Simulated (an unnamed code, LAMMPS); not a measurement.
# Gaps and forces of amorphous Al2O3 (155 atoms) up the ladder of functionals, part 2 of 3

Aim: see how levels and forces of amorphous Al2O3 (155 atoms) change from semilocal to hybrid functionals, and at what cost.

unnamed code; Kohn-Sham DFT, PBE, PAW (set soft_2), plane waves.

The cell: 62 Al and 93 O. The quench rate of 20 K/ps is many orders above laboratory rates. The starting topology of bonds comes from the classical model. Only the Γ point is sampled, in a cell whose shortest periodic width is 12 Å.

So far. Step 3 (Plane-wave single point): The r.m.s. force component of 0.38 eV/Å and the pressure of 1.6 GPa set the scale for the differences below.

**4. Functional HSE06**

HSE06 mixes in a quarter of exact exchange at short range, which counters self-interaction, at a higher cost.

This step: Kohn-Sham DFT, HSE06, PAW (set soft_2), plane waves (unnamed code).

Contents of input.yaml:

```yaml
crystal:
  lattice:
    - [12.4819, 0.0, 0.0]
    - [0.0, 12.4819, 0.0]
    - [0.0, 0.0, 12.4819]
  atoms:
    [... the 155 atom lines of step 3 ...]
kpoints:
  mp_grid: { grid: [1, 1, 1] }
hamiltonian:
  xc: hse06
scf:
  occupations: { method: fixed }
output:
  forces: true
  stress: true
  populations: true
  dos:
    method: { smearing: { sigma: 0.08 } }
    de: 0.1
    projected: { site_lists: { Al: [Al], O: [O] } }
  eigenvalues: true
```

Launch:

```
> dft run input.yaml --threads 4 --pin off --max-ram 8192MiB --backend cpu --events-out ev --progress --plain --runs-dir out
```

Numbers of over 12 decimals in the logs are rounded to 6 here.

Output:

```text
Warning: output.stress: scf.convergence.dr2_threshold = 1e-7 eV (the SCF's general default) is looser than the 1.6e-9 eV advised for a printed stress (1e-10 eV for each atom of the cell: 155, of which 16 are counted). What an SCF threshold leaves in a stress goes as its square root, and in the free energy as the threshold itself, and one threshold admits the most on a small cell: [...]
Warning: output.stress: scf.exx.energy_threshold = 1e-6 eV is looser than the 1.6e-7 eV advised for a stress under a hybrid functional (1e-8 eV for each atom of the cell: 155, of which 16 are counted). Every SCF of the exchange loop can meet its threshold on dr2 while the loop round them stops early: [...]
[...]
davidson cushion auto → on  (no smearing: the cushion is to keep the highest requested band from converging to the state above it; pin scf.eigensolver.cushion to override)
Crystal: 155 atoms, lattice volume = 1944.653 Å³
Basis set: ecut = 420 eV, 38089 PW (Γ), exchange–correlation on 180×180×180 points (8 copies of the dense FFT grid, shifted against one another)
Bands: 527, of which v1, the nominal top of the filled ones, is band 372 counted from 1 (371 counted from 0)
Symmetry: 1 space group operations
[...]
k-points: 1
[...]
SCF iter   1: F=—  HF=-86304.177706 eV  |F-HF|=—  |Δ(HF+E_count)|=         —  Δρ=2.49e-3  dr2=2.53e-1  ethr=1.77e-3  ⟨swp⟩=11.0  Hψ=3037  notcnv=0
[...]
SCF iter   4: F=—  HF=-86304.171346 eV  |F-HF|=—  |Δ(HF+E_count)|=   4.77e-3  Δρ=3.42e-4  dr2=1.53e-3  ethr=8.39e-7  ⟨swp⟩=4.0  Hψ=1480  notcnv=0
SCF iter   5: F=-86304.171935 eV  HF=-86304.171891 eV  |F-HF|=4.39e-5  |Δ(HF+E_count)|=   5.45e-4  Δρ=1.11e-4  dr2=1.40e-4  ethr=2.06e-7  ⟨swp⟩=4.0  Hψ=1506  notcnv=0
SCF 1 stopped early in 5 iterations: F = -86304.171935 eV  dr2 = 1.40e-4
[...]
Exchange kernel: α = 0.2500, screened, ω = 0.2079 Å⁻¹, Wigner–Seitz truncation, v(0) = 990.9863 eV·Å³, q-mesh 1×1×1, nearest image of the exchange supercell L = 12.48 Å, pair-density grid 64×64×64, without the augmentation charges, whose exchange is taken in its separable form (sized by the pseudopotential files, [...]
Frozen-core exchange: fock
SCF iter   1: F=—  HF=-86320.676480 eV  |F-HF|=—  |Δ(HF+E_count)|=         —  Δρ=6.48e-3  dr2=6.68e-1  ethr=1.88e-7  ⟨swp⟩=13.0  Hψ=3815  notcnv=0
[...]
SCF iter   6: F=—  HF=-86320.685495 eV  |F-HF|=—  |Δ(HF+E_count)|=   3.51e-4  Δρ=9.63e-5  dr2=2.01e-4  ethr=1.47e-7  ⟨swp⟩=4.0  Hψ=1529  notcnv=0
SCF iter   7: F=-86320.685450 eV  HF=-86320.685452 eV  |F-HF|=1.66e-6  |Δ(HF+E_count)|=   4.33e-5  Δρ=2.58e-5  dr2=8.67e-6  ethr=1.93e-8  ⟨swp⟩=3.0  Hψ=1391  notcnv=0
SCF 2 stopped early in 7 iterations: F = -86320.685450 eV  dr2 = 8.67e-6
  Residual-converged pass: ⟨swp⟩=4.0  Hψ=1521  notcnv=0  max |occ|·‖R‖ = 5.0e-6 eV (tolerance 6.7e-6 eV)  dr2=8.98e-6  dr2_onsite=1.50e-6  max |Δocc| = 0.0e0
[...]
hybrid outer 1: dexx = +2.754e-1 eV, tail = 2.81e-4 eV
[...]
Frozen-core exchange: fock
SCF iter   1: F=—  HF=-86320.683198 eV  |F-HF|=—  |Δ(HF+E_count)|=         —  Δρ=2.40e-5  dr2=5.72e-6  ethr=1.89e-7  ⟨swp⟩=7.0  Hψ=1446  notcnv=0
[...]
SCF iter   4: F=-86320.683202 eV  HF=-86320.683202 eV  |F-HF|=9.46e-10  |Δ(HF+E_count)|=   7.97e-8  Δρ=6.41e-7  dr2=4.77e-9  ethr=2.69e-11  ⟨swp⟩=4.0  Hψ=1415  notcnv=0
SCF 3 converged in 4 iterations: F = -86320.683202 eV  dr2 = 4.77e-9
[...]
hybrid outer 2: dexx = +2.180e-6 eV, tail = 5.28e-8 eV, Δε = 7.84e-4 eV (about 1.13e-5 eV left of the loop's levels), ΔF = 2.48e-3 eV/Å (tail 1.69e-4)
hybrid SCF converged: 2 outer / 11 inner (+5 warm-up), last move |dexx| = 2.18e-6 eV, tail = 5.28e-8 eV
Stability not checked: this state was not tested for a lower state beside it, because the functional holds exact exchange (a hybrid, or Hartree-Fock), whose exchange loop this test does not read (fock_operator; see scf.lower_state_search)
Free energy (F): -86320.683203 eV
Frozen-core exchange: fock
[...]
Internal energy: -86320.683203 eV  (E = F + TS)
E sigma→0 (E₀):  -86320.683203 eV
Fermi energy:    2.995012 eV
[...]
Σ components = -86320.683203   (vs F -86320.683203, Δ=-1.46e-11)
--- Forces (eV/Å), atoms counted from 1 ---
  atom   1  Al     0.09260602     0.41104403    -0.46924691
  atom   2  Al     0.07243560     0.00277779    -0.18958731
  atom   3  Al     0.22150045    -0.07184870     0.05945807
  atom   4  Al     0.07910296    -0.16543634    -0.05911115
[...]
atom 155  O      0.39855280    -0.02532107     0.11680881
  max |Σ_I F_I| component: 2.76e-4 eV/Å
--- Stress (GPa, compression-positive) ---
       -4.243164       0.639995      -0.690295
        0.639993      -2.516752      -0.054293
       -0.690287      -0.054278      -2.862731
  P = ⅓ Tr σ = -3.2075 GPa (-32.075 kbar)
--- Band table (eV) ---
[...]
--- Löwdin populations: 155 sites ---
  site symbol       q [e]
     0     Al      1.5634
     1     Al      1.6019
     2     Al      1.5543
[...]
154      O      6.8743
  spilling = 0.008920 (of n_electrons = 744.000000)
```

Wall time 15 min (4 threads of Arm Neoverse V2, shared host); peak memory 7.2 GiB; 59 min of CPU time.

The program notes that the exchange threshold is loose for the stress and the SCF threshold is loose for the stress. Further notices: missing level tests ram shed.

Forces differ from the reference by 91 meV/Å r.m.s., 24 % of their size; the pressure by -4.8 GPa and the gap by +1.6 eV. It took 15 min and 16 cycles; the reference's time can't be set against it, since the two runs asked for unlike analyses.

Numbers from this run:

```yaml
free_energy: -86320.6832 eV
free_energy_per_atom: -556.9076 eV/atom
scf_cycles: 16
pressure: -3.208 GPa
r_m_s_force_component: 0.3558 eV/Å
longest_force: 1.201 eV/Å
fermi_energy: 2.995 eV
spacing_of_highest_filled_and_lowest_empty_level: 4.548 eV
spilling_of_the_projection: 0.00892
```

Length of the force by element and coordination:

```
element  coordination  atoms  mean length of the force (eV/Å)  spread   least   most
     Al           all     62                            0.544   0.214   0.193   1.18
     Al             4     58                            0.541   0.212   0.193   1.18
     Al             5      4                            0.591   0.239   0.203  0.805
      O           all     93                            0.579   0.264  0.0924   1.20
      O             2     27                            0.658   0.280  0.0924   1.11
      O             3     66                            0.546    0.25   0.101   1.20
```

Löwdin charges by element and coordination (they lack the spilled electrons, 0.043 e an atom on average):

```csv
element,coordination,atoms,mean charge (e),spread,least,most
Al,all,62,1.43,0.0214,1.36,1.48
Al,4,58,1.44,0.019,1.37,1.48
Al,5,4,1.40,0.0201,1.36,1.42
O,all,93,-0.885,0.0197,-0.926,-0.854
O,2,27,-0.911,0.0087,-0.926,-0.892
O,3,66,-0.874,0.0103,-0.900,-0.854
```

Density of states as counts of states in windows of 1 eV (from the Fermi level), total and the larger projections:

| from (eV) | to (eV) | total | O p | Al p |
| --- | --- | --- | --- | --- |
| -18 | -17 | 16.4 | 0.0 | 2.3 |
| -17 | -9 | 0.0 | 0.0 | 0.0 |
| -9 | -8 | 0.9 | 0.6 | 0.1 |
| -8 | -7 | 34.0 | 26.0 | 2.1 |
| -7 | -6 | 53.6 | 41.7 | 4.4 |
| -6 | -5 | 73.6 | 59.3 | 9.1 |
| -5 | -4 | 90.7 | 77.4 | 9.7 |
| -4 | -3 | 102.3 | 92.2 | 7.2 |
| -3 | -2 | 87.5 | 82.3 | 3.1 |
| -2 | -1 | 84.0 | 79.5 | 2.8 |
| -1 | 0 | 30.7 | 29.2 | 0.9 |
| 0 | 1 | 0.7 | 0.7 | 0.0 |
| 1 | 4 | 0.0 | 0.0 | 0.0 |
| 4 | 5 | 2.0 | 0.0 | 0.1 |

The curve was stored every 0.100 eV, coarse against its broadening of 0.08 eV, so these counts are rough.

With fixed occupations the program's Fermi level is the highest filled level; weight inside the gap is the broadening of levels at its edges.

Between -22 and -18 eV lie 170 more states.

The levels nearest the highest filled one (over half full), pooled over k-points and spins:

```csv
level less the highest filled one (eV),occupation
-0.700,2
-0.507,2
-0.452,2
-0.426,2
-0.304,2
0,2
4.55,0
5.95,0
6.08,0
6.20,0
6.32,0
6.37,0
```

**5. Functional r2SCAN (500 eV)**

The meta-GGA r2SCAN uses the kinetic energy density as well as the density and its gradient. Besides, the cutoff goes from 420 to 500 eV.

This step: Kohn-Sham DFT, r2SCAN, PAW (set soft_2), plane waves (unnamed code).

input.yaml, as its differences from that of step 4:

```diff
@@ -10,3 +10,3 @@
 hamiltonian:
-  xc: hse06
+  xc: r2scan
 scf:
```

Output:

```text
[...]
Crystal: 155 atoms, lattice volume = 1944.653 Å³
Basis set: ecut = 500 eV, 49317 PW (Γ), exchange–correlation on 384×384×384 points (64 copies of the dense FFT grid, shifted against one another)
Bands: 527, of which v1, the nominal top of the filled ones, is band 372 counted from 1 (371 counted from 0)
Symmetry: 1 space group operations
[...]
k-points: 1
[...]
SCF iter   1: F=—  HF=-86616.959325 eV  |F-HF|=—  |Δ(HF+E_count)|=         —  Δρ=7.40e-3  dr2=1.33e0  dr2_τ=9.40e0  ethr=1.77e-3  ⟨swp⟩=5.0  Hψ=1904  notcnv=0  defer=151
[...]
SCF iter   9: F=—  HF=-86621.669042 eV  |F-HF|=—  |Δ(HF+E_count)|=   1.14e-6  Δρ=2.92e-6  dr2=1.98e-7  dr2_τ=1.69e-8  ethr=2.88e-10  ⟨swp⟩=2.0  Hψ=703  notcnv=0  defer=148
SCF iter  10: F=-86621.669042 eV  HF=-86621.669042 eV  |F-HF|=5.50e-9  |Δ(HF+E_count)|=   2.60e-7  Δρ=2.15e-6  dr2=7.93e-8  dr2_τ=9.92e-9  ethr=1.34e-11  ⟨swp⟩=17.0  Hψ=3564  notcnv=0
SCF 1 converged in 10 iterations: F = -86621.669042 eV  dr2 = 7.93e-8
[...]
SCF converged after 10 iterations
Free energy (F): -86621.669042 eV
[...]
Internal energy: -86621.669042 eV  (E = F + TS)
E sigma→0 (E₀):  -86621.669042 eV
Fermi energy:    3.834249 eV
[...]
Σ components = -86621.669042   (vs F -86621.669042, Δ=0.00e0)
--- Forces (eV/Å), atoms counted from 1 ---
  atom   1  Al     0.15795540     0.35786631    -0.44429837
  atom   2  Al     0.08517207    -0.01610226    -0.19235219
  atom   3  Al     0.20825356    -0.02817434     0.07820324
  atom   4  Al     0.10951215    -0.21451127    -0.10923711
[...]
atom 155  O      0.42204919    -0.02557595     0.13423247
  max |Σ_I F_I| component: 6.67e-5 eV/Å
--- Stress (GPa, compression-positive) ---
       -4.052813       0.642933      -0.692843
        0.642996      -2.353388      -0.038568
       -0.692783      -0.038565      -2.682796
  P = ⅓ Tr σ = -3.0297 GPa (-30.297 kbar)
--- Band table (eV) ---
[...]
--- Löwdin populations: 155 sites ---
  site symbol       q [e]
     0     Al      1.5671
     1     Al      1.5985
     2     Al      1.5571
[...]
154      O      6.8765
  spilling = 0.008805 (of n_electrons = 744.000000)
```

Elapsed: 98 s, on 4 threads; peak memory 5.6 GiB.

Forces differ from the reference by 68 meV/Å r.m.s., 18 % of their size; the pressure by -4.6 GPa and the gap by +0.60 eV. It took 98 s and 10 cycles; the reference's time can't be set against it, since the two runs asked for unlike analyses.

**6. Functional LDA**

LDA has no gradient correction and tends to overbind.

This step: Kohn-Sham DFT, LDA, PAW (set soft_2), plane waves (unnamed code).

input.yaml, as its differences from that of step 5:

```diff
@@ -10,3 +10,3 @@
 hamiltonian:
-  xc: r2scan
+  xc: lda
 scf:
```

Output:

```text
[...]
Crystal: 155 atoms, lattice volume = 1944.653 Å³
Basis set: ecut = 420 eV, 38089 PW (Γ)
Bands: 527, of which v1, the nominal top of the filled ones, is band 372 counted from 1 (371 counted from 0)
Symmetry: 1 space group operations
[...]
k-points: 1
[...]
SCF iter   1: F=—  HF=-83655.439632 eV  |F-HF|=—  |Δ(HF+E_count)|=         —  Δρ=1.39e-2  dr2=3.68e0  ethr=1.77e-3  ⟨swp⟩=5.0  Hψ=1913  notcnv=0  defer=151
[...]
SCF iter   9: F=—  HF=-83654.324621 eV  |F-HF|=—  |Δ(HF+E_count)|=   2.27e-6  Δρ=6.74e-6  dr2=7.75e-7  ethr=2.86e-10  ⟨swp⟩=2.0  Hψ=680  notcnv=0  defer=149
SCF iter  10: F=-83654.324621 eV  HF=-83654.324621 eV  |F-HF|=2.45e-8  |Δ(HF+E_count)|=   2.21e-8  Δρ=1.82e-6  dr2=8.05e-8  ethr=1.34e-11  ⟨swp⟩=16.0  Hψ=3637  notcnv=0
SCF 1 converged in 10 iterations: F = -83654.324621 eV  dr2 = 8.05e-8
[...]
SCF converged after 10 iterations
Free energy (F): -83654.324621 eV
[...]
Internal energy: -83654.324621 eV  (E = F + TS)
E sigma→0 (E₀):  -83654.324621 eV
Fermi energy:    3.831449 eV
[...]
Σ components = -83654.324621   (vs F -83654.324621, Δ=0.00e0)
--- Forces (eV/Å), atoms counted from 1 ---
  atom   1  Al     0.12985991     0.36763403    -0.41331028
  atom   2  Al     0.07230959     0.01081270    -0.21454271
  atom   3  Al     0.22126440    -0.02695486     0.07731685
  atom   4  Al     0.08354858    -0.19360406    -0.08031914
[...]
atom 155  O      0.33916841    -0.08863734     0.06101638
  max |Σ_I F_I| component: 1.16e-4 eV/Å
--- Stress (GPa, compression-positive) ---
       -6.728990       0.614454      -0.629640
        0.614454      -5.184442      -0.069858
       -0.629640      -0.069858      -5.508119
  P = ⅓ Tr σ = -5.8072 GPa (-58.072 kbar)
--- Band table (eV) ---
[...]
--- Löwdin populations: 155 sites ---
  site symbol       q [e]
     0     Al      1.6600
     1     Al      1.6987
     2     Al      1.6558
[...]
154      O      6.8140
  spilling = 0.008712 (of n_electrons = 744.000000)
```

Run time: 45 s. Hardware: 4 threads; peak memory 2.6 GiB; 2.9 min of CPU time.

Forces differ from the reference by 103 meV/Å r.m.s., 27 % of their size; the pressure by -7.4 GPa and the gap by -0.13 eV.

**7. Functional PBEsol**

PBEsol restores the gradient expansion of exchange for slowly varying densities and usually gives shorter bonds in solids than PBE.

This step: Kohn-Sham DFT, PBEsol, PAW (set soft_2), plane waves (unnamed code).

input.yaml, as its differences from that of step 6:

```diff
@@ -10,3 +10,3 @@
 hamiltonian:
-  xc: lda
+  xc: pbesol
 scf:
```

Output:

```text
[...]
Crystal: 155 atoms, lattice volume = 1944.653 Å³
Basis set: ecut = 420 eV, 38089 PW (Γ), exchange–correlation on 180×180×180 points (8 copies of the dense FFT grid, shifted against one another)
Bands: 527, of which v1, the nominal top of the filled ones, is band 372 counted from 1 (371 counted from 0)
Symmetry: 1 space group operations
[...]
k-points: 1
[...]
SCF iter   1: F=—  HF=-84886.466467 eV  |F-HF|=—  |Δ(HF+E_count)|=         —  Δρ=1.21e-2  dr2=2.44e0  ethr=1.77e-3  ⟨swp⟩=5.0  Hψ=1907  notcnv=0  defer=151
[...]
SCF iter   9: F=—  HF=-84885.753088 eV  |F-HF|=—  |Δ(HF+E_count)|=   2.22e-6  Δρ=4.67e-6  dr2=3.75e-7  ethr=1.78e-10  ⟨swp⟩=2.0  Hψ=701  notcnv=0  defer=149
SCF iter  10: F=-84885.753089 eV  HF=-84885.753089 eV  |F-HF|=4.87e-8  |Δ(HF+E_count)|=   1.05e-7  Δρ=1.48e-6  dr2=4.82e-8  ethr=1.34e-11  ⟨swp⟩=16.0  Hψ=3644  notcnv=0
SCF 1 converged in 10 iterations: F = -84885.753089 eV  dr2 = 4.82e-8
[...]
SCF converged after 10 iterations
Free energy (F): -84885.753089 eV
[...]
Internal energy: -84885.753089 eV  (E = F + TS)
E sigma→0 (E₀):  -84885.753089 eV
Fermi energy:    4.088519 eV
[...]
Σ components = -84885.753089   (vs F -84885.753089, Δ=0.00e0)
--- Forces (eV/Å), atoms counted from 1 ---
  atom   1  Al     0.20909213     0.33024456    -0.41263601
  atom   2  Al     0.09203628    -0.02325708    -0.24962151
  atom   3  Al     0.20575522     0.01344100     0.09604674
  atom   4  Al     0.10059175    -0.24952372    -0.10498853
[...]
atom 155  O      0.45004542     0.01638072     0.15328126
  max |Σ_I F_I| component: 7.31e-5 eV/Å
--- Stress (GPa, compression-positive) ---
       -2.246116       0.557694      -0.623894
        0.557692      -0.922662      -0.075041
       -0.623888      -0.075027      -1.128671
  P = ⅓ Tr σ = -1.4325 GPa (-14.325 kbar)
--- Band table (eV) ---
[...]
--- Löwdin populations: 155 sites ---
  site symbol       q [e]
     0     Al      1.6414
     1     Al      1.6817
     2     Al      1.6351
[...]
154      O      6.8261
  spilling = 0.008710 (of n_electrons = 744.000000)
```

Wall time 47 s (4 threads); peak memory 2.8 GiB; 3 min of CPU time.

Forces differ from the reference by 35 meV/Å r.m.s., 9.3 % of their size; the pressure by -3.0 GPa and the gap by -0.092 eV.

**8. Another try, on a changed input**

A doubtful change is made on purpose, to see how the program answers.

This step: Kohn-Sham DFT, PBE, PAW (set soft_2), plane waves (unnamed code).

Contents of input.yaml:

```yaml
crystal:
  lattice:
    - [12.4819, 0.0, 0.0]
    - [0.0, 12.4819, 0.0]
    - [0.0, 0.0, 12.4819]
  atoms:
    - { symbol: al, position: [0.30669, 0.67141, 0.01968] }
    - { symbol: Al, position: [0.86345, 0.92857, 0.45912] }
    - { symbol: Al, position: [0.18981, 0.59319, 0.81292] }
    - { symbol: Al, position: [0.43655, 0.87144, 0.52953] }
    - { symbol: Al, position: [0.02913, 0.76076, 0.6926] }
    - { symbol: Al, position: [0.56347, 0.35111, 0.94566] }
    - { symbol: Al, position: [0.94434, 0.85261, 0.90468] }
    - { symbol: Al, position: [0.05765, 0.57047, 0.47701] }
    - { symbol: Al, position: [0.26615, 0.26121, 0.42547] }
    - { symbol: Al, position: [0.82457, 0.21731, 0.2295] }
    - { symbol: Al, position: [0.42873, 0.92094, 0.26886] }
    - { symbol: Al, position: [0.62018, 0.69063, 0.55753] }
    - { symbol: Al, position: [0.19181, 0.05155, 0.17968] }
    - { symbol: Al, position: [0.20817, 0.21895, 0.97682] }
    - { symbol: Al, position: [0.45393, 0.44377, 0.50152] }
    - { symbol: Al, position: [0.07127, 0.30999, 0.56341] }
    - { symbol: Al, position: [0.32226, 0.01003, 0.96869] }
    - { symbol: Al, position: [0.94127, 0.01663, 0.16559] }
    - { symbol: Al, position: [0.19588, 0.86483, 0.53006] }
    - { symbol: Al, position: [0.79574, 0.88213, 0.72369] }
    - { symbol: Al, position: [0.60588, 0.53106, 0.34182] }
    - { symbol: Al, position: [0.59249, 0.73239, 0.77927] }
    - { symbol: Al, position: [0.63615, 0.30761, 0.35177] }
    - { symbol: Al, position: [0.40143, 0.6582, 0.24762] }
    - { symbol: Al, position: [0.73916, 0.9342, 0.03046] }
    - { symbol: Al, position: [0.27901, 0.02286, 0.39339] }
    - { symbol: Al, position: [0.04146, 0.16798, 0.76704] }
    - { symbol: Al, position: [0.46888, 0.20494, 0.47614] }
    - { symbol: Al, position: [0.08983, 0.42347, 0.28892] }
    - { symbol: Al, position: [0.23227, 0.11591, 0.61948] }
    - { symbol: Al, position: [0.41203, 0.17814, 0.81723] }
    - { symbol: Al, position: [0.85859, 0.47745, 0.37262] }
    [... 117 atom lines left out ...]
    - { symbol: O, position: [0.81712, 0.40729, 0.49408] }
    - { symbol: O, position: [0.6978, 0.38048, 0.91464] }
    - { symbol: O, position: [0.59952, 0.36525, 0.23433] }
    - { symbol: O, position: [0.08033, 0.5064, 0.80143] }
    - { symbol: O, position: [0.73971, 0.59828, 0.57925] }
    - { symbol: O, position: [0.32926, 0.15366, 0.93351] }
kpoints:
  mp_grid: { grid: [1, 1, 1] }
hamiltonian:
  xc: pbe
scf:
  occupations: { method: fixed }
  max_iter: 60
output:
  forces: true
```

Output:

```text
Error: YAML parse error: error: line 7 column 17: `al` is not an element symbol (H … Og, case-exact)
 --> <input>:7:17
  |
5 |     - [0.0, 0.0, 12.4819]
6 |   atoms:
7 |     - { symbol: al, position: [0.30669, 0.67141, 0.01968] }
  |                 ^ `al` is not an element symbol (H … Og, case-exact)
8 |     - { symbol: Al, position: [0.86345, 0.92857, 0.45912] }
9 |     - { symbol: Al, position: [0.18981, 0.59319, 0.81292] }
  |
```

Wall time 0.02 s (4 threads); peak memory 0.02 GiB.

The run ended with an error.

The program's message: “Error: YAML parse error: error: line 7 column 17: `al` is not an element symbol (H … Og, case-exact)”

The fault in the input: an unknown element (crystal.atoms[0].symbol = "al"). The fix is to type the element's symbol rightly.

**9. Cost against change**

Differences are against the plane-wave reference (Kohn-Sham DFT, PBE, PAW (set soft_2), plane waves), whose r.m.s. force component is 0.378 eV/Å. Times are for 4 threads of Arm Neoverse V2, shared host. The reference's time includes grids, which some other runs skip.

```
                       run  Δ force, r.m.s. (meV/Å)  share of r.m.s. force (%)  Δ pressure (GPa)  Δ gap (eV)  cycles    time  host memory (GiB)
                 reference                        -                          -                 -           -       9    46 s                2.8
          functional HSE06                     91.4                       24.1             -4.81        1.65      16  15 min                7.2
functional r2SCAN (500 eV)                     67.7                       17.9             -4.63       0.596      10    98 s                5.6
            functional LDA                      103                       27.2             -7.41      -0.134      10    45 s                2.6
         functional PBEsol                     35.1                       9.26             -3.03     -0.0919      10    47 s                2.8
```

(Continued in part 3 of 3.)

[Logs are printed without paths, hosts, clocks, repeated set-up lines and the standing remarks that a program may print on its own settings, such as how far it seeks lower states.]

[Hosts, paths, dates, database ids (printed as entryN), source tags and the programs' standing remarks are cut or masked in the printed files.]
